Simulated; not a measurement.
# Simulated STM of Fe(110)-(2x1)-Ge, longbridge site, part 2 of 2

Wanted: filled- and empty-state images of Fe(110)-(2x1)-Ge, longbridge site.

Plane-wave DFT, LDA, built-in PAW (the session's first sound run).

So far. Step 2 (Relaxation): The work function of the upper face is 4.89 eV. Step 3 (Images and spectra): Over the biases and setpoints the corrugation runs from 0.27 to 0.92 Å.

### Step 4. The same run with other settings

A run with a changed input: it repeats the earlier run that gave the images with kpoints.mp_grid.grid from [14, 26, 1] to [3, 6, 1]; its output block differs too.

The input, input.yaml:

```yaml
crystal:
  lattice:
    - [4.9709858177, 0.0, 0.0]
    - [0.8284976363, 2.3433451873, 0.0]
    - [0.0, 0.0, 25.2201347418]
  atoms:
    - { symbol: Fe, position: [0.0, 0.0, 0.3370322993], spin: 2.5 }
    - { symbol: Fe, position: [0.5, 0.0, 0.3370322993], spin: 2.5 }
    - { symbol: Fe, position: [0.25, 0.5, 0.4174996117], spin: 2.5 }
    - { symbol: Fe, position: [0.75, 0.5, 0.4174996117], spin: 2.5 }
    - { symbol: Fe, position: [0.0, 0.0, 0.4932216426], spin: 2.5 }
    - { symbol: Fe, position: [0.5, 0.0, 0.4913033773], spin: 2.5 }
    - { symbol: Fe, position: [0.2626550586, 0.463421606, 0.5663735753], spin: 2.5 }
    - { symbol: Fe, position: [0.7373449414, 0.536578394, 0.5663735753], spin: 2.5 }
    - { symbol: Ge, position: [0.0, 0.0, 0.6378443828] }
magnetization:
  spin_polarized: true
kpoints:
  mp_grid: { grid: [3, 6, 1] }
hamiltonian:
  xc: lda
scf:
  occupations: { method: fermi_dirac, width: 0.05 }
  convergence: { dr2_threshold: 1.0e-09 }
  n_extra_bands: 20
efield:
  axis: 3
  dipole_correction: true
  ramp_position: 0.97
  ramp_width: 0.06
output:
  band_densities: [{ e_range: [-0.7, 0] }, { e_range: [0, 0.7] }]
  write_potential: true
  write_density: true
  volumetric_format: npy
```

Command:

```bash
$ dft run input.yaml --threads 4 --pin off --max-ram 6144MiB --backend cpu --events-out ev --progress --plain --runs-dir out
```

Elapsed: 52 s, on 4 threads of Arm Neoverse V1, shared host; peak memory 1.2 GiB; 3.3 min of CPU time.

```
                                                   quantity  this run  earlier run  difference
                             work function, upper face (eV)     4.921        4.893       0.028
                             work function, lower face (eV)     5.086        5.048       0.038
                              dipole along the normal (e·Å)   0.01063      0.01001      6.2e-4
                                          total moment (μB)     18.14        18.05       0.089
                             decay constant at -0.7 V (Å⁻¹)     1.285        1.284      0.0012
               corrugation at -0.7 V, setpoint from 3 Å (Å)    0.8192       0.8026       0.017
corrugation at -0.7 V, setpoint from 3 Å, polarised tip (Å)    0.7519       0.7631      -0.011
                             decay constant at +0.7 V (Å⁻¹)     1.203        1.200      0.0026
               corrugation at +0.7 V, setpoint from 3 Å (Å)    0.9237       0.8467       0.077
```

What moves beyond 0.01 in its unit (for the dipole 0.5 % and 5e-5 e·Å, for corrugations under 0.1 Å a tenth of their size): dipole along the normal (+0.000622 e·Å), corrugation at +0.7 V, setpoint from 3 Å (+0.0771 Å), total moment (+0.0889 μB), work function, lower face (+0.038 eV) and work function, upper face (+0.0283 eV), among others.

The change shows in the results, which are not taken further.

### Step 5. The same run with other settings

Another changed input: it repeats the earlier run that gave the images with scf.occupations.width from 0.05 to 0.1 and scf.occupations.method from fermi_dirac to gaussian; its output block differs too.

Changes to input.yaml since step 4:

```diff
@@ -18,3 +18,3 @@
 kpoints:
-  mp_grid: { grid: [3, 6, 1] }
+  mp_grid: { grid: [14, 26, 1] }
 hamiltonian:
@@ -22,3 +22,3 @@
 scf:
-  occupations: { method: fermi_dirac, width: 0.05 }
+  occupations: { method: gaussian, width: 0.1 }
   convergence: { dr2_threshold: 1.0e-09 }
```

The job ended after 16 min (4 threads; peak memory 4.7 GiB).

This step gave:

* energy at zero smearing: -39571.2304 eV
* total moment: 18.07 μB
* work function, lower face: 5.044 eV
* dipole along the normal: 0.009727 e·Å
* decay constant at +0.7 V: 1.201 Å⁻¹
* step between the vacuum levels: -0.1511 eV

Tip height over the top atom over a1 and a2. Constant current at the density 9.249e-05 e/Å^3, sample bias -0.7 V.

Values in Å, 12 rows by 16 columns, each cell a mean:
```
3.24 3.23 3.18 3.11 3.00 2.86 2.70 2.54 2.46 2.52 2.67 2.83 2.98 3.09 3.17 3.22
3.23 3.22 3.18 3.11 3.01 2.88 2.72 2.56 2.47 2.52 2.66 2.81 2.95 3.07 3.15 3.21
3.21 3.20 3.17 3.10 3.01 2.88 2.73 2.58 2.49 2.53 2.65 2.80 2.93 3.04 3.12 3.18
3.19 3.18 3.15 3.09 3.00 2.88 2.74 2.59 2.50 2.54 2.66 2.80 2.92 3.03 3.10 3.16
3.16 3.16 3.12 3.06 2.97 2.86 2.72 2.59 2.52 2.57 2.69 2.82 2.93 3.03 3.10 3.14
3.15 3.14 3.10 3.04 2.95 2.84 2.71 2.58 2.53 2.59 2.71 2.84 2.95 3.04 3.10 3.14
3.16 3.14 3.09 3.02 2.92 2.81 2.68 2.56 2.53 2.60 2.73 2.87 2.98 3.06 3.12 3.15
3.17 3.15 3.09 3.01 2.91 2.79 2.66 2.54 2.52 2.61 2.75 2.88 3.00 3.09 3.14 3.17
3.20 3.17 3.11 3.03 2.91 2.78 2.64 2.52 2.50 2.60 2.75 2.90 3.02 3.11 3.17 3.20
3.22 3.19 3.13 3.05 2.93 2.79 2.64 2.51 2.48 2.59 2.74 2.90 3.02 3.12 3.18 3.22
3.24 3.21 3.16 3.07 2.96 2.81 2.65 2.51 2.46 2.56 2.72 2.88 3.02 3.12 3.19 3.23
3.25 3.23 3.18 3.09 2.98 2.84 2.67 2.52 2.45 2.54 2.70 2.86 3.00 3.11 3.19 3.23
```
Columns: a1 from 0 to 0.944; rows upwards: a2 from 0 to 0.944.

Tip height over the top atom over a1 and a2. Constant current at the density 9.983e-05 e/Å^3, sample bias -0.7 V, tip polarisation 0.4 along the up spin.

Ten even steps from '_' (2.48 Å) to '@' (3.24 Å):
```
@@@@@@%%##**==::______::==++##%%@@@@
@@@@@@%%##**==::______::--++##%%@@@@
@@@@@@%%##**==::..____..--++**%%%%@@
@@@@@@%%##**==::..____..--++**##%%@@
@@@@@@%%##**==::..____..--++**##%%@@
@@@@%%%%##**==::..____::--++**##%%@@
@@@@%%%%##**==::..____::--++**##%%%%
@@%%%%####++==::..__..::--++**##%%%%
%%%%%%##**++==::..__..::==++**##%%%%
@@%%%%##**++--::..__..::==++####%%%%
@@%%%%##**++--::____..::==**##%%%%@@
@@@@%%##**++--::____..::==**##%%%%@@
@@@@%%##**++--..____..::==**##%%@@@@
@@@@%%##**++--..____..::==**##%%@@@@
@@@@%%%%**++--..____..::==**##%%@@@@
@@@@@@%%##++--::______::==**##%%@@@@
@@@@@@%%##++==::______::==**##%%@@@@
@@@@@@%%##**==::______::==**##%%@@@@
```
Columns: a1 from 0 to 0.944; rows upwards: a2 from 0 to 0.944.

Tip height over the top atom over a1 and a2. Constant current at the density 1.400e-04 e/Å^3, sample bias +0.7 V.

Ten even steps from '0' (2.41 Å) to '9' (3.26 Å):
```
999876420002457899
999876421002457899
999876421002357899
999876421002356889
999876421002356789
998876421002356789
998876421002356788
998875421002456788
988765421012456788
988765420012457889
988765320012467889
998765320012467889
998765320012467899
998865320012467899
999875320012467899
999875420012467899
999875420002467899
999876420002467899
```
Columns: a1 from 0 to 0.944; rows upwards: a2 from 0 to 0.944.

Tip height over the top atom over a1 and a2. Constant current at the density 1.389e-04 e/Å^3, sample bias +0.7 V, tip polarisation 0.4 along the up spin.

Ten even steps from '0' (2.47 Å) to '9' (3.25 Å):
```
999876420002457899
999876420002357899
999876421001356889
999876421001356789
999876421001356789
998876421001356789
998875421002356788
988775421002356788
988765420002456788
988765320012457788
988765320012457889
998765310012467889
998765310012467899
998765310012467899
998865310012467899
999875320002467899
999875420002467899
999876420002467899
```
Columns: a1 from 0 to 0.944; rows upwards: a2 from 0 to 0.944.

```
                                                   quantity  this run  earlier run  difference
                             work function, upper face (eV)     4.893        4.893      1.2e-4
                             work function, lower face (eV)     5.044        5.048     -0.0043
                              dipole along the normal (e·Å)  0.009727      0.01001     -2.8e-4
                                          total moment (μB)     18.07        18.05       0.023
                             decay constant at -0.7 V (Å⁻¹)     1.284        1.284      7.2e-5
               corrugation at -0.7 V, setpoint from 3 Å (Å)    0.8024       0.8026     -1.5e-4
corrugation at -0.7 V, setpoint from 3 Å, polarised tip (Å)    0.7635       0.7631      4.3e-4
                             decay constant at +0.7 V (Å⁻¹)     1.201        1.200      4.6e-4
               corrugation at +0.7 V, setpoint from 3 Å (Å)    0.8474       0.8467      6.8e-4
```

What moves beyond 0.01 in its unit (for the dipole 0.5 % and 5e-5 e·Å, for corrugations under 0.1 Å a tenth of their size): dipole along the normal (-0.000282 e·Å) and total moment (+0.0228 μB).

### Step 6. Summary of results

```yaml
work_function: 4.89 eV
filled_states_sample_bias_minus_0p2_v_setpoint_the_mean_density_at_3_a: corrugation 0.83 Å, highest over Ge
filled_states_sample_bias_minus_0p2_v_setpoint_the_mean_density_at_5_a: corrugation 0.29 Å, highest over Ge
filled_states_sample_bias_minus_0p7_v_setpoint_the_mean_density_at_3_a: corrugation 0.80 Å, highest over Ge
filled_states_sample_bias_minus_0p7_v_setpoint_the_mean_density_at_5_a: corrugation 0.28 Å, highest over Ge
filled_states_sample_bias_minus_1p5_v_setpoint_the_mean_density_at_3_a: corrugation 0.85 Å, highest over Ge
filled_states_sample_bias_minus_1p5_v_setpoint_the_mean_density_at_5_a: corrugation 0.30 Å, highest over Ge
empty_states_sample_bias_plus_0p2_v_setpoint_the_mean_density_at_3_a: corrugation 0.92 Å, highest over Ge
empty_states_sample_bias_plus_0p2_v_setpoint_the_mean_density_at_5_a: corrugation 0.31 Å, highest over Ge
empty_states_sample_bias_plus_0p7_v_setpoint_the_mean_density_at_3_a: corrugation 0.85 Å, highest over Ge
empty_states_sample_bias_plus_0p7_v_setpoint_the_mean_density_at_5_a: corrugation 0.31 Å, highest over Ge
empty_states_sample_bias_plus_1p5_v_setpoint_the_mean_density_at_3_a: corrugation 0.78 Å, highest over Ge
empty_states_sample_bias_plus_1p5_v_setpoint_the_mean_density_at_5_a: corrugation 0.27 Å, highest over Ge
```

What this shows: The bright spots lie over Ge in the filled states and over Ge in the empty states, with corrugations from 0.27 to 0.92 Å. Between 3 and 5 Å the density falls as exp(−2κz) with κ from 1.15 to 1.31 Å⁻¹, so the current drops by a factor of 9.9 to 14 per ångström. A spin-polarised tip changes the corrugation; over all biases run the largest change is from 0.85 to 0.78 Å. The Tersoff-Hamann model takes an s-wave tip and leaves out forces between tip and sample. The in-plane cell was held at the value typed in, not relaxed. The magnetic order is the one reached from the typed start; other orders were not compared. Spin-orbit coupling is left out.

[Logs are printed without paths, hosts, clocks, repeated set-up lines and the standing remarks that a program may print on its own settings, such as how far it seeks lower states.]

[Hosts, paths, dates, database ids (printed as entryN), source tags and the programs' standing remarks are cut or masked in the printed files.]
